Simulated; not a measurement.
Computed results, one entry a study.

```json
{"subject": "Simulated STM of V(100)-(2x1)-Sb surface alloy", "lattice_ang": [[6.04, 0.0, 0.0], [0.0, 3.02, 0.0], [0.0, 0.0, 23.34]], "atoms": [["V", 0.0, 0.0, 0.3642], ["V", 0.5, 0.0, 0.3642], ["V", 0.25, 0.5, 0.4289], ["V", 0.75, 0.5, 0.4289], ["V", 0.0, 0.0, 0.4886], ["V", 0.5, 0.0, 0.4919], ["V", 0.238, 0.5, 0.5555], ["V", 0.762, 0.5, 0.5555], ["V", 0.0, 0.0, 0.6094], ["Sb", 0.5, 0.0, 0.6323]], "method": "plane-wave DFT, PBE, built-in PAW; Tersoff-Hamann images (and 1 further level or step)", "program": "unnamed code", "settings_of_one_run": "cutoff 420 eV, 10×20×1 k-mesh, Fermi-Dirac occupations, smearing width 0.05 eV, surface V(100)-(2x1)-Sb surface alloy, biases (-0.1, -0.5, -1, 0.1, 0.5, 1) V, heights (3, 5) Å, PAW set soft 2", "cost": "4 runs, 2 min in all on 4 threads of AMD EPYC 9B45 (Zen 5), shared host (the runs of this entry)", "notes": "This run has no spin polarisation, although V can carry a moment. The program’s warnings: xc potential rough in thin density. Windows of 0.1 eV or less hold few states of the mesh, so their images are sensitive to sampling. The in-plane cell was held at the value typed in, not relaxed. The main runs have no spin polarisation; a magnetic state could lie lower and would change these results. Spin-orbit coupling is left out, which matters for the bands of elements this heavy.", "results": {"work_function": "3.87 eV", "filled_states_sample_bias_minus_0p1_v_setpoint_the_mean_density_at_3_a": "corrugation 0.28 Å, highest over Sb", "filled_states_sample_bias_minus_0p1_v_setpoint_the_mean_density_at_5_a": "corrugation 0.20 Å, highest over Sb", "filled_states_sample_bias_minus_0p5_v_setpoint_the_mean_density_at_3_a": "corrugation 0.52 Å, highest over Sb", "filled_states_sample_bias_minus_0p5_v_setpoint_the_mean_density_at_5_a": "corrugation 0.36 Å, highest over Sb", "filled_states_sample_bias_minus_1_v_setpoint_the_mean_density_at_3_a": "corrugation 0.58 Å, highest over Sb", "filled_states_sample_bias_minus_1_v_setpoint_the_mean_density_at_5_a": "corrugation 0.37 Å, highest over Sb", "empty_states_sample_bias_plus_0p1_v_setpoint_the_mean_density_at_3_a": "corrugation 0.31 Å, highest over Sb", "empty_states_sample_bias_plus_0p1_v_setpoint_the_mean_density_at_5_a": "corrugation 0.060 Å, highest over Sb", "empty_states_sample_bias_plus_0p5_v_setpoint_the_mean_density_at_3_a": "corrugation 0.26 Å, highest over Sb", "empty_states_sample_bias_plus_0p5_v_setpoint_the_mean_density_at_5_a": "corrugation 0.084 Å, highest over Sb", "empty_states_sample_bias_plus_1_v_setpoint_the_mean_density_at_3_a": "corrugation 0.19 Å, highest over Sb", "empty_states_sample_bias_plus_1_v_setpoint_the_mean_density_at_5_a": "corrugation 0.077 Å, highest over V"}}
```

[Logs are printed without paths, hosts, clocks, repeated set-up lines and the standing remarks that a program may print on its own settings, such as how far it seeks lower states.]

[Hosts, paths, dates, database ids (printed as entryN), source tags and the programs' standing remarks are cut or masked in the printed files.]
